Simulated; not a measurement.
# linear Pb chain: one bond drawn out, part 2 of 4

How fast does the current decay across a gap in a linear Pb chain?

DFT LDA, plane waves, PAW; relaxation of a chain's period (the session's first sound run).

So far. Step 2 (Relaxation of atoms and period): The cell's length comes to 2.791 Å with no moment.

## 3. The perfect wire

This step: DFT LDA, plane waves, PAW; channels and complex bands of a perfect chain.

At the relaxed period the Bloch states of the perfect chain are found at each energy: those that move forward count the open channels, and those that decay describe how a disturbance dies away inside the wire itself. An energy step of 0.035 eV is under the 0.039 eV that the program asks for its thermal average at 300 K.

Input file input.yaml:

```yaml
crystal:
  lattice:
    - [7.5, 0.0, 0.0]
    - [0.0, 7.5, 0.0]
    - [0.0, 0.0, 2.790779254]
  atoms:
    - { symbol: Pb, position: [0.5, 0.5, 0.0] }
kpoints:
  mp_grid: { grid: [1, 1, 29] }
scf:
  occupations: { method: fermi_dirac, width: 0.05 }
hamiltonian:
  xc: lda
output:
  transmission:
    e_range: [-2, 2]
    de: 0.035
    kmesh: [1, 1]
    reduced_basis: true
    leads: [[0, 0]]
```

Command:

```console
> dft run input.yaml --threads 4 --pin off --max-ram 8192MiB --backend cpu --events-out ev --progress --plain --runs-dir out
```

Numbers of over 12 decimals in the logs are rounded to 6 here.

Output:

```text
[...]
Crystal: 1 atoms, lattice volume = 156.981 Å³
Basis set: ecut = 420 eV, 3129 PW (Γ)
Bands: 11, of which v1, the nominal top of the filled ones, is band 7 counted from 1 (6 counted from 0)
Symmetry: 16 space group operations
[...]
k-points: 15 of 29
[...]
SCF iter   1: F=—  HF=-11600.707679 eV  |F-HF|=—  |Δ(HF+E_count)|=         —  Δρ=2.48e-3  dr2=7.60e-3  ethr=1.77e-3  ⟨swp⟩=6.7  Hψ=1222  notcnv=0
[...]
SCF iter   6: F=-11600.707668 eV  HF=-11600.707668 eV  |F-HF|=1.43e-9  |Δ(HF+E_count)|=   1.29e-7  Δρ=1.74e-6  dr2=5.93e-9  ethr=7.14e-10  ⟨swp⟩=5.3  Hψ=687  notcnv=0
SCF 1 converged in 6 iterations: F = -11600.707668 eV  dr2 = 5.93e-9
[...]
transmission: 4 of 24 steps passed
transmission: 8 of 24 steps passed
[...]
transmission: 24 of 24 steps passed
SCF converged after 6 iterations
Free energy (F): -11600.707668 eV
[...]
Internal energy: -11600.697029 eV  (E = F + TS)
E sigma→0 (E₀):  -11600.702349 eV
Entropy (-TS):   -0.010640 eV (-10.640 meV/atom)
Fermi energy:    -1.529730 eV
[...]
--- Band table (eV; the first three rows and the last of 15) ---
  k-point 0: bands = [... 3 lower, -17.9464, -17.9464, -11.2771, -2.3162, -2.3162, 1.4076, 2.8839, 4.3068]
  k-point 1: bands = [... 3 lower, -17.9542, -17.9542, -11.2555, -2.2870, -2.2870, 1.4298, 2.9060, 4.3281]
  k-point 2: bands = [... 3 lower, -17.9772, -17.9772, -11.1902, -2.1998, -2.1998, 1.4962, 2.9725, 4.3919]
  k-point 14: bands = [... 3 lower, -18.1801, -17.6476, -6.7596, -3.9325, 1.6419, 1.6419, 5.4639, 5.4639]
--- Transmission ---
  basis      : 497 plane waves across, 4 finite elements along
  points     : 1, standing for a mesh of 1 x 1
  filling    : by the input's occupations and mesh, since the crystals that have channels conduct as metals do. If one of these is a semiconductor, that mesh has misplaced its level
  energies   : 115 from -2.000000 to 1.990000 eV about the Fermi level, 0.035000 eV apart; the leads are filled to 0.000000 eV, and channels, transmission and decay are at -0.005000 eV
  crystal 0  : Pb1, at the sites [0, 0], period 2.7908 Å: whole cells are its period
    offset         : up to 0.0000 Å between an atom of the period and one for which it stands
    filled         : 47.0 meV under the level at which it is neutral
    channels       : 3.000000e0 a spin
    conductance    : 4.1323e14 S/m² at 300 K; may be off by some 0.0 % by where its bands' edges are placed, 0.0 % from the distance to neutral
```

It took 8.7 s on 4 threads of Arm Neoverse V1, shared host; peak memory 0.48 GiB; 31 s of CPU time.

The column dr2 measures how far the density is from self-consistency, as an energy; F and HF (Harris–Foulkes) agree once it is small.

This step gave:

- energy at zero smearing: -11600.7023 eV
- channels at the energy nearest the Fermi level, one spin: 3
- conductance of the lead as this run defines it: 3.000 G₀
- band gap: 0 eV

Table of open channels of the lead, one spin by energy, zero at the Fermi level:

| energy (eV) | open channels of the lead, one spin |
| --- | --- |
| -2.000 | 1 |
| -1.895 | 1 |
| -1.790 | 1 |
| -1.685 | 1 |
| -1.615 | 1 |
| -1.510 | 1 |
| -1.405 | 1 |
| -1.300 | 1 |
| -1.195 | 1 |
| -1.090 | 1 |
| -0.985 | 1 |
| -0.915 | 1 |
| -0.810 | 1 |
| -0.705 | 3 |
| -0.600 | 3 |
| -0.495 | 3 |
| -0.390 | 3 |
| -0.285 | 3 |
| -0.215 | 3 |
| -0.110 | 3 |
| -0.005 | 3 |
| 0.100 | 3 |
| 0.205 | 3 |
| 0.310 | 3 |
| 0.415 | 3 |
| 0.485 | 3 |
| 0.590 | 3 |
| 0.695 | 3 |
| 0.800 | 3 |
| 0.905 | 3 |
| 1.010 | 3 |
| 1.115 | 3 |
| 1.185 | 3 |
| 1.290 | 3 |
| 1.395 | 3 |
| 1.500 | 3 |
| 1.605 | 3 |
| 1.710 | 3 |
| 1.815 | 3 |
| 1.885 | 3 |

The slowest values at each energy, most degenerate partners merged, listed up to 1.5 1/Å. Im kz of the slowest decaying states against energy, zero at the Fermi level:

| energy (eV) | decay 1 (Å⁻¹) | decay 2 (Å⁻¹) | decay 3 (Å⁻¹) | decay 4 (Å⁻¹) |
| --- | --- | --- | --- | --- |
| -2.0000 | 0.486 | 1.16 | 1.32 | 1.37 |
| -1.7550 | 0.437 | 1.13 | 1.30 | 1.35 |
| -1.5100 | 0.379 | 1.10 | 1.27 | 1.33 |
| -1.2650 | 0.310 | 1.07 | 1.24 | 1.31 |
| -0.9850 | 0.201 | 1.04 | 1.21 | 1.29 |
| -0.7400 | 1.00 | 1.18 | 1.27 | 1.36 |
| -0.4950 | 0.968 | 1.16 | 1.25 | 1.34 |
| -0.2500 | 0.933 | 1.13 | 1.23 | 1.31 |
| -0.0050 | 0.896 | 1.10 | 1.21 | 1.29 |
| 0.2400 | 0.858 | 1.07 | 1.19 | 1.26 |
| 0.4850 | 0.818 | 1.03 | 1.16 | 1.23 |
| 0.7650 | 0.770 | 0.996 | 1.14 | 1.20 |
| 1.0100 | 0.725 | 0.962 | 1.11 | 1.17 |
| 1.2550 | 0.677 | 0.927 | 1.09 | 1.14 |
| 1.5000 | 0.626 | 0.890 | 1.07 | 1.11 |
| 1.7450 | 0.570 | 0.852 | 1.04 | 1.08 |

By hand: the program gives 4.1323 × 10^14 S/m² over the cell's cross-section of 56.25 Å² = 5.625 × 10^-19 m², so one cell conducts 2.324 × 10^-4 S. Divided by G0 = 2e²/h = 7.748 × 10^-5 S this is 3.00 G0, a resistance of 4.30 kΩ.

At the computed energy nearest the Fermi level there are 3 channels a spin, and the thermal average gives 3.00 G₀.

## 4. Transmission, stretch of the bond -0.2 Å

This step: DFT LDA, plane waves, PAW; transmission of a junction in a chain.

System of this step: linear Pb chain. The cell holds 12 atoms: 12 Pb. Cell: a = 7.500 Å, b = 7.500 Å, c = 33.289 Å, α = 90.0°, β = 90.0°, γ = 90.0°. Vacuum lies along a and b. The structure's axis is c.

The cell is now read as a scatterer between two semi-infinite leads, named by two sites one period apart. The scattering states in its self-consistent potential are matched to the leads' states at each energy. One point across is taken, as for a wire in vacuum.

Input file input.yaml:

```yaml
crystal:
  lattice:
    - [7.5, 0.0, 0.0]
    - [0.0, 7.5, 0.0]
    - [0.0, 0.0, 33.289351048]
  atoms:
    - { symbol: Pb, position: [0.5, 0.5, 0.0] }
    - { symbol: Pb, position: [0.5, 0.5, 0.083833994] }
    - { symbol: Pb, position: [0.5, 0.5, 0.167667988] }
    - { symbol: Pb, position: [0.5, 0.5, 0.251501982] }
    - { symbol: Pb, position: [0.5, 0.5, 0.335335976] }
    - { symbol: Pb, position: [0.5, 0.5, 0.41916997] }
    - { symbol: Pb, position: [0.5, 0.5, 0.496996036] }
    - { symbol: Pb, position: [0.5, 0.5, 0.58083003] }
    - { symbol: Pb, position: [0.5, 0.5, 0.664664024] }
    - { symbol: Pb, position: [0.5, 0.5, 0.748498018] }
    - { symbol: Pb, position: [0.5, 0.5, 0.832332012] }
    - { symbol: Pb, position: [0.5, 0.5, 0.916166006] }
kpoints:
  mp_grid: { grid: [1, 1, 4] }
scf:
  occupations: { method: fermi_dirac, width: 0.05 }
hamiltonian:
  xc: lda
output:
  transmission:
    e_range: [-2, 2]
    de: 0.035
    kmesh: [1, 1]
    reduced_basis: true
    leads: [[11, 0]]
  dos: { projected: true, e_range: [-4, 3] }
  write_potential: true
  write_density: true
  volumetric_format: npy
```

Output:

```text
[...]
Crystal: 12 atoms, lattice volume = 1872.526 Å³
Basis set: ecut = 420 eV, 36631 PW (Γ)
Bands: 101, of which v1, the nominal top of the filled ones, is band 84 counted from 1 (83 counted from 0)
Symmetry: 16 space group operations
[...]
k-points: 3 of 4
[...]
SCF iter   1: F=—  HF=-139208.361728 eV  |F-HF|=—  |Δ(HF+E_count)|=         —  Δρ=2.69e-3  dr2=1.23e-1  ethr=1.77e-3  ⟨swp⟩=6.7  Hψ=1325  notcnv=0  defer=1
[...]
SCF iter   8: F=-139208.354931 eV  HF=-139208.354931 eV  |F-HF|=2.03e-8  |Δ(HF+E_count)|=   3.05e-8  Δρ=9.39e-7  dr2=2.59e-8  ethr=5.95e-11  ⟨swp⟩=11.3  Hψ=981  notcnv=0
SCF 1 converged in 8 iterations: F = -139208.354931 eV  dr2 = 2.59e-8
[...]
transmission: 42 of 252 steps passed
transmission: 84 of 252 steps passed
[...]
transmission: 252 of 252 steps passed
WARN: The output density's exchange-correlation potential varies sharply where the density is thin. Do not read a vacuum level from v_tot or v_xc, or from such a field of the output density. On a cell that repeats whose density bears no net charge and no dipole along the vacuum's axis use v_es (v_loc + v_h of the components); under efield.dipole_correction with no amplitude use v_es + v_field, which holds any externa [...]
SCF converged after 8 iterations
Free energy (F): -139208.354931 eV
[...]
Internal energy: -139208.229593 eV  (E = F + TS)
E sigma→0 (E₀):  -139208.292262 eV
Entropy (-TS):   -0.125338 eV (-10.445 meV/atom)
Fermi energy:    -1.493370 eV
[...]
--- Band table (eV) ---
  k-point 0: bands = [... 80 lower, -2.1595, -1.6953, -1.6953, -1.6615, -1.6615, -0.9195, -0.9195, -0.8629, ... 13 higher]
  k-point 1: bands = [... 80 lower, -2.0780, -1.8326, -1.8326, -1.5062, -1.5062, -1.1120, -1.1120, -0.8180, ... 13 higher]
  k-point 2: bands = [... 80 lower, -1.9507, -1.9507, -1.4961, -1.4284, -1.3363, -1.3363, -1.2974, -1.2974, ... 13 higher]
--- Transmission ---
  basis      : 497 plane waves across, 42 finite elements along
  points     : 1, standing for a mesh of 1 x 1
[...]
crystal 0  : Pb1, at the sites [11, 0], period 2.7908 Å, over 33.49 Å; its Hamiltonian steps by up to 10.7 meV
[...]
filled         : 10.1 meV over the level at which it is neutral
    channels       : 3.000000e0 a spin
[...]
junction   : crystal 0 to crystal 0, -0.70 to 29.80 Å
    transmission   : 2.947989e0 a spin
    error estimate : 1.237371e-3 a spin from the reduction of the transverse basis, at the most 5.716209e-3 at -0.705000 eV
    conductance    : 4.0603e14 S/m² at 300 K (4.0603e14 on every other energy)
    error estimate : 0.0 % from the energy spacing and 0.0 % from band edges of the leads and from resonances (wavevectors taken as independent; lower de), 0.0 % from the reduction of the transverse basis, 0.0 % from the steps of its leads' Hamiltonians or their offsets (lay more layers), 0.0 % from the distance to neutral
    resistance     : 4.2935e-5 Ω µm² beyond half of each lead's own
```

Wall time 37 s (4 threads); peak memory 2.9 GiB; 2.3 min of CPU time.

This step gave:

```yaml
energy_at_zero_smearing: -139208.2923 eV
transmission_at_the_energy_nearest_the_fermi_level_one_spin: 2.948
step_of_the_lead_s_hamiltonian: 10.7 meV
conductance_of_the_junction: 2.948 G₀
```

Table of transmission, one spin by energy, zero at the Fermi level:

| energy (eV) | transmission, one spin |
| --- | --- |
| -2.00 | 0.989 |
| -1.90 | 0.989 |
| -1.79 | 0.989 |
| -1.69 | 0.990 |
| -1.58 | 0.990 |
| -1.48 | 0.990 |
| -1.37 | 0.991 |
| -1.23 | 0.991 |
| -1.12 | 0.992 |
| -1.02 | 0.992 |
| -0.92 | 0.992 |
| -0.81 | 2.00 |
| -0.70 | 2.67 |
| -0.60 | 2.83 |
| -0.49 | 2.89 |
| -0.39 | 2.92 |
| -0.28 | 2.93 |
| -0.18 | 2.94 |
| -0.07 | 2.95 |
| -0.01 | 2.95 |
| 0.03 | 2.95 |
| 0.07 | 2.95 |
| 0.17 | 2.95 |
| 0.28 | 2.94 |
| 0.38 | 2.93 |
| 0.48 | 2.93 |
| 0.59 | 2.92 |
| 0.69 | 2.91 |
| 0.80 | 2.90 |
| 0.91 | 2.90 |
| 1.01 | 2.90 |
| 1.11 | 2.89 |
| 1.22 | 2.89 |
| 1.36 | 2.89 |
| 1.47 | 2.89 |
| 1.57 | 2.89 |
| 1.68 | 2.89 |
| 1.78 | 2.88 |
| 1.89 | 2.88 |
| 1.99 | 2.88 |

The open channels of the lead, one spin by energy, zero at the Fermi level:

energy (eV), open channels of the lead, one spin and a bar from the least value:
```
   -2.000       1.00 
   -1.895       1.00 
   -1.790       1.00 
   -1.685       1.00 
   -1.615       1.00 
   -1.510       1.00 
   -1.405       1.00 
   -1.300       1.00 
   -1.195       1.00 
   -1.090       1.00 
   -0.985       1.00 
   -0.915       1.00 
   -0.810       3.00 ##############################
   -0.705       3.00 ##############################
   -0.600       3.00 ##############################
   -0.495       3.00 ##############################
   -0.390       3.00 ##############################
   -0.285       3.00 ##############################
   -0.215       3.00 ##############################
   -0.110       3.00 ##############################
   -0.005       3.00 ##############################
    0.100       3.00 ##############################
    0.205       3.00 ##############################
    0.310       3.00 ##############################
    0.415       3.00 ##############################
    0.485       3.00 ##############################
    0.590       3.00 ##############################
    0.695       3.00 ##############################
    0.800       3.00 ##############################
    0.905       3.00 ##############################
    1.010       3.00 ##############################
    1.115       3.00 ##############################
    1.185       3.00 ##############################
    1.290       3.00 ##############################
    1.395       3.00 ##############################
    1.500       3.00 ##############################
    1.605       3.00 ##############################
    1.710       3.00 ##############################
    1.815       3.00 ##############################
    1.885       3.00 ##############################
```

Projected DOS an atom over height of the atomic layer and energy from the Fermi level. Layers: Pb Pb Pb Pb Pb Pb Pb Pb Pb Pb Pb Pb (hydrogen named only where alone); broadened by a Gaussian of 0.15 eV, since few k-points sample the long cell.

Values in states/eV, 22 rows by 12 columns, each cell a mean:
```
0.67 1.02 0.55 0.86 0.85 0.63 0.63 0.85 0.86 0.55 1.02 0.67
0.79 0.87 0.75 0.83 0.85 0.69 0.69 0.85 0.83 0.75 0.87 0.79
0.83 0.66 0.96 0.60 0.95 0.64 0.64 0.95 0.60 0.96 0.66 0.83
0.91 0.81 0.99 0.77 1.01 0.73 0.73 1.01 0.77 0.99 0.81 0.91
0.96 0.89 1.02 0.84 1.08 0.78 0.78 1.08 0.84 1.02 0.89 0.96
0.95 1.08 0.88 1.01 1.10 0.79 0.79 1.10 1.01 0.88 1.08 0.95
1.17 1.24 1.08 1.28 1.22 0.96 0.96 1.22 1.28 1.08 1.24 1.17
1.43 1.26 1.49 1.58 1.19 1.10 1.10 1.19 1.58 1.49 1.26 1.43
2.05 2.15 2.19 1.92 1.67 1.82 1.82 1.67 1.92 2.19 2.15 2.05
1.55 1.54 1.49 1.48 1.71 2.18 2.18 1.71 1.48 1.49 1.54 1.55
0.34 0.37 0.40 0.45 0.56 0.69 0.69 0.56 0.45 0.40 0.37 0.34
0.20 0.17 0.14 0.14 0.17 0.19 0.19 0.17 0.14 0.14 0.17 0.20
0.21 0.19 0.16 0.15 0.16 0.16 0.16 0.16 0.15 0.16 0.19 0.21
0.24 0.23 0.19 0.16 0.15 0.13 0.13 0.15 0.16 0.19 0.23 0.24
0.21 0.20 0.21 0.21 0.22 0.20 0.20 0.22 0.21 0.21 0.20 0.21
0.25 0.26 0.29 0.32 0.36 0.33 0.33 0.36 0.32 0.29 0.26 0.25
0.19 0.19 0.20 0.21 0.22 0.20 0.20 0.22 0.21 0.20 0.19 0.19
0.02 0.02 0.02 0.02 0.03 0.02 0.02 0.03 0.02 0.02 0.02 0.02
0.00 0.00 0.00 0.00 0.00 0.00 0.00 0.00 0.00 0.00 0.00 0.00
0.00 0.00 0.00 0.00 0.00 0.00 0.00 0.00 0.00 0.00 0.00 0.00
0.00 0.00 0.00 0.00 0.00 0.00 0.00 0.00 0.00 0.00 0.00 0.00
0.00 0.00 0.00 0.00 0.00 0.00 0.00 0.00 0.00 0.00 0.00 0.00
```
Columns: height of the atomic layer (Å) from 0 to 30.5; rows upwards: energy from the Fermi level (eV) from -3.98 to 1.47.

By hand: the program gives 4.0603 × 10^14 S/m² over the cell's cross-section of 56.25 Å² = 5.625 × 10^-19 m², so one cell conducts 2.284 × 10^-4 S. Divided by G0 = 2e²/h = 7.748 × 10^-5 S this is 2.95 G0, a resistance of 4.38 kΩ.

The conductance is 2.95 G₀, with 3 channels a spin open in the lead. The lead's Hamiltonian steps by 10.7 meV, which the program lets pass, though it counts in the error estimate.

## 5. Transmission between the leads, stretch of the bond 0.3 Å

The bond is now opened by 0.3 Å, the other bonds kept.

The cell differs from the one that the last finished run ended in (c 33.289 → 33.789 Å).

input.yaml, the sections that differ from step 4:

```yaml
crystal:
  lattice:
    - [7.5, 0.0, 0.0]
    - [0.0, 7.5, 0.0]
    - [0.0, 0.0, 33.789351048]
  atoms:
    - { symbol: Pb, position: [0.5, 0.5, 0.0] }
    - { symbol: Pb, position: [0.5, 0.5, 0.082593455] }
    - { symbol: Pb, position: [0.5, 0.5, 0.165186911] }
    - { symbol: Pb, position: [0.5, 0.5, 0.247780366] }
    - { symbol: Pb, position: [0.5, 0.5, 0.330373821] }
    - { symbol: Pb, position: [0.5, 0.5, 0.412967276] }
    - { symbol: Pb, position: [0.5, 0.5, 0.504439268] }
    - { symbol: Pb, position: [0.5, 0.5, 0.587032724] }
    - { symbol: Pb, position: [0.5, 0.5, 0.669626179] }
    - { symbol: Pb, position: [0.5, 0.5, 0.752219634] }
    - { symbol: Pb, position: [0.5, 0.5, 0.834813089] }
    - { symbol: Pb, position: [0.5, 0.5, 0.917406545] }
# kpoints, scf, hamiltonian, output: as in step 4
```

Output:

```text
[...]
Crystal: 12 atoms, lattice volume = 1900.651 Å³
Basis set: ecut = 420 eV, 37185 PW (Γ)
Bands: 101, of which v1, the nominal top of the filled ones, is band 84 counted from 1 (83 counted from 0)
Symmetry: 16 space group operations
[...]
k-points: 3 of 4
[...]
SCF iter   1: F=—  HF=-139208.418423 eV  |F-HF|=—  |Δ(HF+E_count)|=         —  Δρ=2.55e-3  dr2=1.44e-1  ethr=1.77e-3  ⟨swp⟩=6.3  Hψ=1109  notcnv=0
[...]
SCF iter   8: F=-139208.413061 eV  HF=-139208.413061 eV  |F-HF|=3.29e-8  |Δ(HF+E_count)|=   9.58e-9  Δρ=1.26e-6  dr2=4.40e-8  ethr=5.95e-11  ⟨swp⟩=11.3  Hψ=918  notcnv=0
SCF 1 converged in 8 iterations: F = -139208.413061 eV  dr2 = 4.40e-8
[...]
transmission: 43 of 258 steps passed
transmission: 86 of 258 steps passed
[...]
transmission: 258 of 258 steps passed
[...]
SCF converged after 8 iterations
Free energy (F): -139208.413061 eV
[...]
Internal energy: -139208.288221 eV  (E = F + TS)
E sigma→0 (E₀):  -139208.350641 eV
Entropy (-TS):   -0.124840 eV (-10.403 meV/atom)
Fermi energy:    -1.518903 eV
[...]
--- Band table (eV) ---
  k-point 0: bands = [... 80 lower, -2.1172, -1.6891, -1.6891, -1.6413, -1.6413, -0.9553, -0.9553, -0.8686, ... 13 higher]
  k-point 1: bands = [... 80 lower, -2.0524, -1.8120, -1.8120, -1.5011, -1.5011, -1.1241, -1.1241, -0.9775, ... 13 higher]
  k-point 2: bands = [... 80 lower, -1.9161, -1.9161, -1.6480, -1.5332, -1.3505, -1.3505, -1.2890, -1.2890, ... 13 higher]
--- Transmission ---
  basis      : 497 plane waves across, 43 finite elements along
  points     : 1, standing for a mesh of 1 x 1
[...]
filled         : 9.9 meV under the level at which it is neutral
    channels       : 3.000000e0 a spin
[...]
junction   : crystal 0 to crystal 0, -0.70 to 30.30 Å
    transmission   : 2.868016e0 a spin
[...]
conductance    : 3.9492e14 S/m² at 300 K (3.9491e14 on every other energy)
[...]
resistance     : 1.1224e-4 Ω µm² beyond half of each lead's own
```

The job ended after 38 s (4 threads; peak memory 3 GiB).

Numbers from this step:

- energy at zero smearing: -139208.3506 eV
- transmission at the energy nearest the Fermi level, one spin: 2.868
- step of the lead's Hamiltonian: 8.4 meV
- conductance of the junction: 2.867 G₀

Transmission, one spin against energy, zero at the Fermi level:

energy (eV), transmission, one spin and a bar from the least value:
```
   -2.000       0.95 
   -1.790       0.96 
   -1.615       0.96 
   -1.405       0.96 
   -1.195       0.97 
   -0.985       0.97 
   -0.810       1.29 #####
   -0.600       2.50 ########################
   -0.390       2.78 #############################
   -0.215       2.85 ##############################
   -0.040       2.87 ##############################
   -0.005       2.87 ##############################
    0.205       2.85 ##############################
    0.415       2.82 #############################
    0.590       2.79 #############################
    0.800       2.77 ############################
    1.010       2.75 ############################
    1.185       2.74 ############################
    1.395       2.74 ############################
    1.605       2.73 ############################
    1.815       2.73 ############################
```

Projected DOS an atom over height of the atomic layer and energy from the Fermi level. Layers: Pb Pb Pb Pb Pb Pb Pb Pb Pb Pb Pb Pb (hydrogen named only where alone); broadened by a Gaussian of 0.15 eV, since few k-points sample the long cell.

Ten even steps from '_' (0.00 states/eV) to '@' (2.39 states/eV), each cell a mean:
```
..==::::----::::==..----
::------====------::----
--::==::====::==::------
==--==::====::==--==----
==--==--++++--==--======
--==----++++----==--====
==++==++****++==++======
**++++########++++******
%%%%@@@@%%%%@@@@%%%%@@@@
******++----++**********
......________..........
________________________
________________________
________....____________
....____________........
........................
________________________
________________________
________________________
________________________
________________________
________________________
```
Columns: height of the atomic layer (Å) from 2.79 to 33.8 (not evenly spaced); rows upwards: energy from the Fermi level (eV) from -3.98 to 1.47.

The conductance is 2.87 G₀, with 3 channels a spin open in the lead. The conductance is 0.97 times that of the last run that gave one. The lead's Hamiltonian steps by 8.4 meV, which the program lets pass, though it counts in the error estimate.

(Continued in part 3 of 4.)

[Logs are printed without paths, hosts, clocks, repeated set-up lines and the standing remarks that a program may print on its own settings, such as how far it seeks lower states.]

[Hosts, paths, dates, database ids (printed as entryN), source tags and the programs' standing remarks are cut or masked in the printed files.]
